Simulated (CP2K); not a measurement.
# Near-edge X-ray absorption of trichlorosilane by TDDFT

Aim: the absorption lines of gas-phase trichlorosilane (Cl L₂,₃ and Si L₂,₃ edges), atom by atom, and how they depend on functional, basis and the core-level correction.

Method: linear-response TDDFT with core-valence separation, all-electron GAPW, in CP2K 2026.2.

This is a report of a sequence of runs, with most program output left out.

### Step 1. The structure

Bond lengths: Cl1–Si2 2.038 Å, Si2–Cl3 2.038 Å, Si2–Cl4 2.038 Å, Si2–H5 1.485 Å. Angles: Cl1–Si2–Cl3 107.2°, Cl1–Si2–Cl4 107.2°, Cl1–Si2–H5 111.7°, Cl3–Si2–Cl4 107.2°, Cl3–Si2–H5 111.7°, Cl4–Si2–H5 111.7°.

### Step 2. Geometry

The start structure is a rough guess, built from the bonding pattern.

Input file run.inp:

```
&GLOBAL
  PROJECT mol
  RUN_TYPE GEO_OPT
  PRINT_LEVEL LOW
  PREFERRED_DIAG_LIBRARY SCALAPACK
&END GLOBAL
&MOTION
  &GEO_OPT
    OPTIMIZER BFGS
    MAX_ITER 60
    MAX_FORCE 6.0E-4
    MAX_DR 6.0E-3
    RMS_DR 3.0E-3
  &END GEO_OPT
&END MOTION
&FORCE_EVAL
  &DFT
    BASIS_SET_FILE_NAME BASIS_MOLOPT_UZH
    POTENTIAL_FILE_NAME POTENTIAL_UZH
    CHARGE 0
    &MGRID
      CUTOFF 320
      REL_CUTOFF 40
    &END MGRID
    &SCF
      EPS_SCF 1.0E-6
      MAX_SCF 60
    &END SCF
    &XC
      &XC_FUNCTIONAL PBE
      &END XC_FUNCTIONAL
    &END XC
  &END DFT
  &SUBSYS
    &CELL
      ABC 11 11 11
      PERIODIC XYZ
    &END CELL
    &TOPOLOGY
      &CENTER_COORDINATES
      &END CENTER_COORDINATES
    &END TOPOLOGY
    &COORD
      Cl   -0.931200    1.651600   -0.590700
      Si    0.004900    0.002000    0.155100
      Cl   -0.998900   -1.627200   -0.546100
      Cl    1.873300   -0.047600   -0.657400
      H     0.051900    0.021200    1.639200
    &END COORD
    &KIND Cl
      BASIS_SET TZV2P-MOLOPT-PBE-GTH-q7
      POTENTIAL GTH-PBE-q7
    &END KIND
    &KIND Si
      BASIS_SET TZV2P-MOLOPT-PBE-GTH-q4
      POTENTIAL GTH-PBE-q4
    &END KIND
    &KIND H
      BASIS_SET TZV2P-MOLOPT-PBE-GTH-q1
      POTENTIAL GTH-PBE-q1
    &END KIND
  &END SUBSYS
&END FORCE_EVAL
```

Launch:

```console
$ OMP_NUM_THREADS=2 cp2k.psmp -i run.inp -o run.out
```

It took 67 s on 2 threads of Arm Neoverse N1, shared host; peak memory 0.73 GiB; 1.9 min of CPU time.

The optimisation converged. Bond lengths (Å): Cl1–Si2 2.041, Si2–Cl3 2.041, Si2–Cl4 2.041, Si–H 1.475.

### Step 3. Cl L₂,₃ edge, PBEh(45%), aug-pc-2

One atom of each bonding pattern is excited: Cl1 (bonded to Si), counted 3 times.

Input file run.inp:

```
&GLOBAL
  PROJECT mol
  RUN_TYPE ENERGY
  PRINT_LEVEL LOW
  PREFERRED_DIAG_LIBRARY SCALAPACK
&END GLOBAL
&FORCE_EVAL
  &DFT
    BASIS_SET_FILE_NAME EMSL_BASIS_SETS
    POTENTIAL_FILE_NAME POTENTIAL
    AUTO_BASIS RI_XAS MEDIUM
    CHARGE 0
    &MGRID
      CUTOFF 300
      REL_CUTOFF 50
      NGRIDS 5
    &END MGRID
    &QS
      METHOD GAPW
    &END QS
    &POISSON
      PERIODIC NONE
      PSOLVER WAVELET
    &END POISSON
    &SCF
      SCF_GUESS ATOMIC
      EPS_SCF 1.0E-07
      MAX_SCF 60
    &END SCF
    &RELATIVISTIC
      METHOD ZORA
      ZORA_TYPE MP
      TRANSFORMATION ATOM
    &END RELATIVISTIC
    &XC
      &XC_FUNCTIONAL
        &HYB_GGA_XC_PBEH
          _BETA 0.45
        &END HYB_GGA_XC_PBEH
      &END XC_FUNCTIONAL
      &HF
        FRACTION 0.45
        &MEMORY
          MAX_MEMORY 3000
        &END MEMORY
      &END HF
    &END XC
    &XAS_TDP
      &DONOR_STATES
        DEFINE_EXCITED BY_INDEX
        ATOM_LIST 1
        STATE_TYPES 2p
        N_SEARCH 20
        LOCALIZE
      &END DONOR_STATES
      TAMM_DANCOFF T
      N_EXCITED 16
      EXCITATIONS RCS_SINGLET
      EXCITATIONS RCS_TRIPLET
      SOC
      GRID Cl 150 200
      &KERNEL
        RI_REGION 3
        &XC_FUNCTIONAL
          &HYB_GGA_XC_PBEH
            _BETA 0.45
          &END HYB_GGA_XC_PBEH
        &END XC_FUNCTIONAL
        &EXACT_EXCHANGE
          FRACTION 0.45
        &END EXACT_EXCHANGE
      &END KERNEL
    &END XAS_TDP
    &LOCALIZE
    &END LOCALIZE
  &END DFT
  &SUBSYS
    &CELL
      ABC 12 12 12
      PERIODIC NONE
    &END CELL
    &TOPOLOGY
      &CENTER_COORDINATES
      &END CENTER_COORDINATES
    &END TOPOLOGY
    &COORD
      Cl   -0.945718    1.680425   -0.557155
      Si    0.003575    0.001426    0.110126
      Cl   -1.014686   -1.654437   -0.511779
      Cl    1.906786   -0.047969   -0.625089
      H     0.050043    0.020555    1.583896
    &END COORD
    &KIND Cl
      BASIS_SET aug-pc-2
      POTENTIAL ALL
    &END KIND
    &KIND Si
      BASIS_SET aug-pc-2
      POTENTIAL ALL
    &END KIND
    &KIND H
      BASIS_SET aug-pc-2
      POTENTIAL ALL
    &END KIND
  &END SUBSYS
&END FORCE_EVAL
```

It took 2.3 min on 2 threads; peak memory 2.8 GiB.

223 basis functions. The leading line of an atom is its first one with 35 % of the strongest within 2.5 eV of its lowest line over the strength cut. The first lines with a strength over 0.0003, states within 0.01 eV together:

| atom | energy (eV) | states | strength, one atom |
| --- | --- | --- | --- |
| Cl1 (bonded to Si), 3 alike | 199.87 | 2 | 0.0095 |
|  | 201.38 | 2 | 0.0019 |
|  | 201.40 | 1 | 0.0022 |
|  | 201.43 | 2 | 0.0012 |
|  | 201.45 | 2 | 0.0037 |
|  | 201.55 | 3 | 0.0005 |
|  | 201.69 | 1 | 0.0028 |

Broadened with Gaussians of full width 0.5 eV, alike atoms added (oscillator strength per eV; rows of zeros left out):

| E (eV) | sum |
| --- | --- |
| 199.25 | 0.001 |
| 199.50 | 0.012 |
| 199.75 | 0.045 |
| 200.00 | 0.045 |
| 200.25 | 0.011 |
| 200.50 | 0.001 |
| 201.00 | 0.008 |
| 201.25 | 0.041 |
| 201.50 | 0.064 |
| 201.75 | 0.046 |
| 202.00 | 0.036 |
| 202.25 | 0.024 |
| 202.50 | 0.008 |
| 202.75 | 0.015 |
| 203.00 | 0.032 |
| 203.25 | 0.037 |
| 203.50 | 0.036 |
| 203.75 | 0.040 |
| 204.00 | 0.045 |
| 204.25 | 0.038 |
| 204.50 | 0.042 |
| 204.75 | 0.074 |
| 205.00 | 0.062 |
| 205.25 | 0.026 |
| 205.50 | 0.022 |
| 205.75 | 0.022 |
| 206.00 | 0.017 |
| 206.25 | 0.031 |

### Step 4. GW2X correction, Cl L₂,₃ edge

Changed: GW2X switched on. The orbitals of the earlier run with this functional and basis are copied in, so most of the SCF is skipped.

Changes to run.inp since step 3:

```diff
@@ -25,3 +25,3 @@
     &SCF
-      SCF_GUESS ATOMIC
+      SCF_GUESS RESTART
       EPS_SCF 1.0E-07
@@ -72,2 +72,4 @@
       &END KERNEL
+      &GW2X
+      &END GW2X
     &END XAS_TDP
```

Elapsed: 84 s, on 2 threads; peak memory 3.1 GiB.

The closing ENERGY line (-1674.986 Ha) differs from the SCF total energy (-1677.247 Ha); it is printed after the GW2X step and isn't used here.

The lowest line over the strength cut lies at 202.43 eV, against 199.87 eV (PBEh(45%), aug-pc-2).

Core ionisation energies at this level: Cl1 206.45/206.53/208.05 eV; the 2p½ level lies 1.56 eV above the 2p3/2 pair.

### Step 5. Si L₂,₃ edge, PBEh(45%), aug-pc-2

One atom of each bonding pattern is excited: Si2 (bonded to 3 Cl and H).

Changes to run.inp since step 4:

```diff
@@ -50,3 +50,3 @@
         DEFINE_EXCITED BY_INDEX
-        ATOM_LIST 1
+        ATOM_LIST 2
         STATE_TYPES 2p
@@ -60,3 +60,3 @@
       SOC
-      GRID Cl 150 200
+      GRID Si 150 200
       &KERNEL
@@ -72,4 +72,2 @@
       &END KERNEL
-      &GW2X
-      &END GW2X
     &END XAS_TDP
```

The job ended after 82 s (2 threads; peak memory 2.9 GiB; 2.4 min of CPU time).

223 basis functions. The leading line of an atom is its first one with 35 % of the strongest within 2.5 eV of its lowest line over the strength cut. The first lines with a strength over 0.0003, states within 0.01 eV together:

| atom | energy (eV) | states | strength, one atom |
| --- | --- | --- | --- |
| Si2 (bonded to 3 Cl and H) | 101.89 | 2 | 0.0004 |
|  | 102.18 | 2 | 0.0088 |
|  | 102.22 | 1 | 0.0111 |
|  | 102.59 | 1 | 0.0007 |
|  | 102.63 | 2 | 0.0009 |
|  | 102.68 | 2 | 0.0012 |
|  | 102.80 | 2 | 0.0211 |

Broadened with Gaussians of full width 0.5 eV, alike atoms added (oscillator strength per eV; rows of zeros left out):

| E (eV) | sum |
| --- | --- |
| 101.75 | 0.005 |
| 102.00 | 0.025 |
| 102.25 | 0.041 |
| 102.50 | 0.058 |
| 102.75 | 0.119 |
| 103.00 | 0.087 |
| 103.25 | 0.030 |
| 103.50 | 0.018 |
| 103.75 | 0.020 |
| 104.00 | 0.024 |
| 104.25 | 0.022 |
| 104.50 | 0.027 |
| 104.75 | 0.013 |
| 105.00 | 0.002 |
| 105.25 | 0.002 |
| 105.50 | 0.003 |
| 105.75 | 0.004 |
| 106.00 | 0.010 |
| 106.25 | 0.010 |
| 106.50 | 0.013 |
| 106.75 | 0.024 |
| 107.00 | 0.024 |
| 107.25 | 0.032 |
| 107.50 | 0.053 |
| 107.75 | 0.046 |
| 108.00 | 0.030 |

### Step 6. GW2X correction, Si L₂,₃ edge

Changed: GW2X switched on. The orbitals of the earlier run with this functional and basis are copied in, so most of the SCF is skipped.

Changes to run.inp since step 5:

```diff
@@ -72,2 +72,4 @@
       &END KERNEL
+      &GW2X
+      &END GW2X
     &END XAS_TDP
```

Wall time 89 s (2 threads); peak memory 3.2 GiB; 2.6 min of CPU time.

The closing ENERGY line (-1674.986 Ha) differs from the SCF total energy (-1677.247 Ha); it is printed after the GW2X step and isn't used here.

The lowest line over the strength cut lies at 104.18 eV, against 101.89 eV (PBEh(45%), aug-pc-2).

Core ionisation energies at this level: Si2 108.81/108.81/109.39 eV; the 2p½ level lies 0.58 eV above the 2p3/2 pair.

### Step 7. Another basis, Si L₂,₃ edge

Changed: basis from aug-pc-2 to pc-1.

Changes to run.inp since step 5:

```diff
@@ -25,3 +25,3 @@
     &SCF
-      SCF_GUESS RESTART
+      SCF_GUESS ATOMIC
       EPS_SCF 1.0E-07
@@ -93,3 +93,3 @@
     &KIND Cl
-      BASIS_SET aug-pc-2
+      BASIS_SET pc-1
       POTENTIAL ALL
@@ -97,3 +97,3 @@
     &KIND Si
-      BASIS_SET aug-pc-2
+      BASIS_SET pc-1
       POTENTIAL ALL
@@ -101,3 +101,3 @@
     &KIND H
-      BASIS_SET aug-pc-2
+      BASIS_SET pc-1
       POTENTIAL ALL
```

Run time: 51 s. Hardware: 2 threads; peak memory 1.1 GiB.

The lowest line over the strength cut lies at 102.18 eV, against 101.89 eV (PBEh(45%), aug-pc-2).

| atom | energy (eV) | states | strength, one atom |
| --- | --- | --- | --- |
| Si2 (bonded to 3 Cl and H) | 102.18 | 2 | 0.0004 |
|  | 102.48 | 2 | 0.0079 |
|  | 102.51 | 1 | 0.0091 |
|  | 103.06 | 1 | 0.0042 |

### Step 8. Another basis, Cl L₂,₃ edge

Changed: basis from aug-pc-2 to pc-1. The orbitals of the earlier run with this functional and basis are copied in, so most of the SCF is skipped.

Changes to run.inp since step 3:

```diff
@@ -25,3 +25,3 @@
     &SCF
-      SCF_GUESS ATOMIC
+      SCF_GUESS RESTART
       EPS_SCF 1.0E-07
@@ -93,3 +93,3 @@
     &KIND Cl
-      BASIS_SET aug-pc-2
+      BASIS_SET pc-1
       POTENTIAL ALL
@@ -97,3 +97,3 @@
     &KIND Si
-      BASIS_SET aug-pc-2
+      BASIS_SET pc-1
       POTENTIAL ALL
@@ -101,3 +101,3 @@
     &KIND H
-      BASIS_SET aug-pc-2
+      BASIS_SET pc-1
       POTENTIAL ALL
```

It took 20 s on 2 threads; peak memory 1.1 GiB.

The lowest line over the strength cut lies at 199.69 eV, against 199.87 eV (PBEh(45%), aug-pc-2).

| atom | energy (eV) | states | strength, one atom |
| --- | --- | --- | --- |
| Cl1 (bonded to Si), 3 alike | 199.69 | 2 | 0.0061 |
|  | 199.97 | 1 | 0.0003 |
|  | 201.21 | 2 | 0.0039 |
|  | 201.41 | 1 | 0.0007 |

### Step 9. The Cl L₂,₃ edge level by level

| level | exact exchange (%) | Cl1 (eV) |
| --- | --- | --- |
| PBEh(45%) | 45 | 199.9 |
| PBEh(45%) + GW2X | 45 | 202.4 |

First maxima of the broadened partial spectra.

### Step 10. The Si L₂,₃ edge level by level

| level | exact exchange (%) | Si2 (eV) |
| --- | --- | --- |
| PBEh(45%) | 45 | 102.8 |
| PBEh(45%) + GW2X | 45 | 104.8 |

First maxima of the broadened partial spectra.

### Step 11. Summary of results

```
Cl L₂,₃ edge, leading lines, PBEh(45%) + GW2X : Cl1 202.43 eV
Si L₂,₃ edge, leading lines, PBEh(45%) + GW2X : Si2 104.22 eV
```

What this shows: Lines are vertical, at one geometry, with no vibrational structure. GW2X ionisation energies and lines can be off by 1 to 2 eV either way, and a good line position may hide errors that cancel. Rydberg lines, and the discretised continuum above threshold, depend on the basis and the box.

[Logs are printed without paths, hosts, clocks, repeated set-up lines and the standing remarks that a program may print on its own settings, such as how far it seeks lower states.]

[Hosts, paths, dates, database ids (printed as entryN), source tags and the programs' standing remarks are cut or masked in the printed files.]
